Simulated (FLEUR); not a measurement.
# Calculated records

```xyz
6
Lattice="2.889 0.000 0.000 -1.444 2.502 0.000 0.000 0.000 24.864" Properties=species:S:1:pos:R:3 subject="Magnetic state of Ag/2 ML Fe on Ag(111), hcp site, 3 substrate layers from several starts" method="PBE; all-electron FLAPW film, Dirac cores, scalar-relativistic bands (and 1 further level or step)" program="FLEUR MaX-R8.1" settings_of_one_run="kmax 3.63 1/bohr, gmax 10.9 1/bohr, muffin tin radii Ag: 2.59, Fe: 2.26 bohr, lmax Ag: [10, 8], Fe: [8, 6], hist occupations, smearing width 0.08 eV, mixer Anderson, mixing 0.03, max iterations 120, stop 2.00e-5 me/bohr³, film mode on, collinear spin, 12×12×1 k-mesh, mesh matched on, starting moments 0 0 0 2.8 2.8 0 μB" cost="4 runs, 49 min in all on 4 MPI ranks of Arm Neoverse V1, shared host (the runs of this entry)" notes="The run is spin-polarised, with a total moment of 5.61 μB a cell. Only 3 starts were tried; other patterns of signs, canted and longer-period orders were not. A substrate of 3 unrelaxed layers is a model; thickness and relaxation can move these numbers." lowest_state_found="ferromagnetic (initial ferro ++)" largest_site_spin_moment="2.82 μB" next_finished_state="antiferromagnetic, 170 meV a seeded atom higher" energy_gained_by_spin_polarisation="602 meV a seeded atom" orbital_moment_on_the_atom_of_largest_spin_along_its_spin_spin_orbit_run="0.0767 μB"
Ag    0.000    0.000    7.000
Ag    1.444    0.834    9.359
Ag    0.000    1.668   11.718
Fe    1.444    0.834   13.846
Fe    0.000    1.668   15.735
Ag    1.444    0.834   17.864
```

[Logs and program files are shortened in this print: banners, set-up blocks, solver, clock and traceback lines can be left out without a mark of their own.]

[Logs are printed without paths, hosts, clocks, repeated set-up lines and the standing remarks that a program may print on its own settings, such as how far it seeks lower states.]

[Hosts, paths, dates, database ids (printed as entryN), source tags and the programs' standing remarks are cut or masked in the printed files.]

[Where a cell is said to come from a database of computed structures, the database is the Materials Project.]
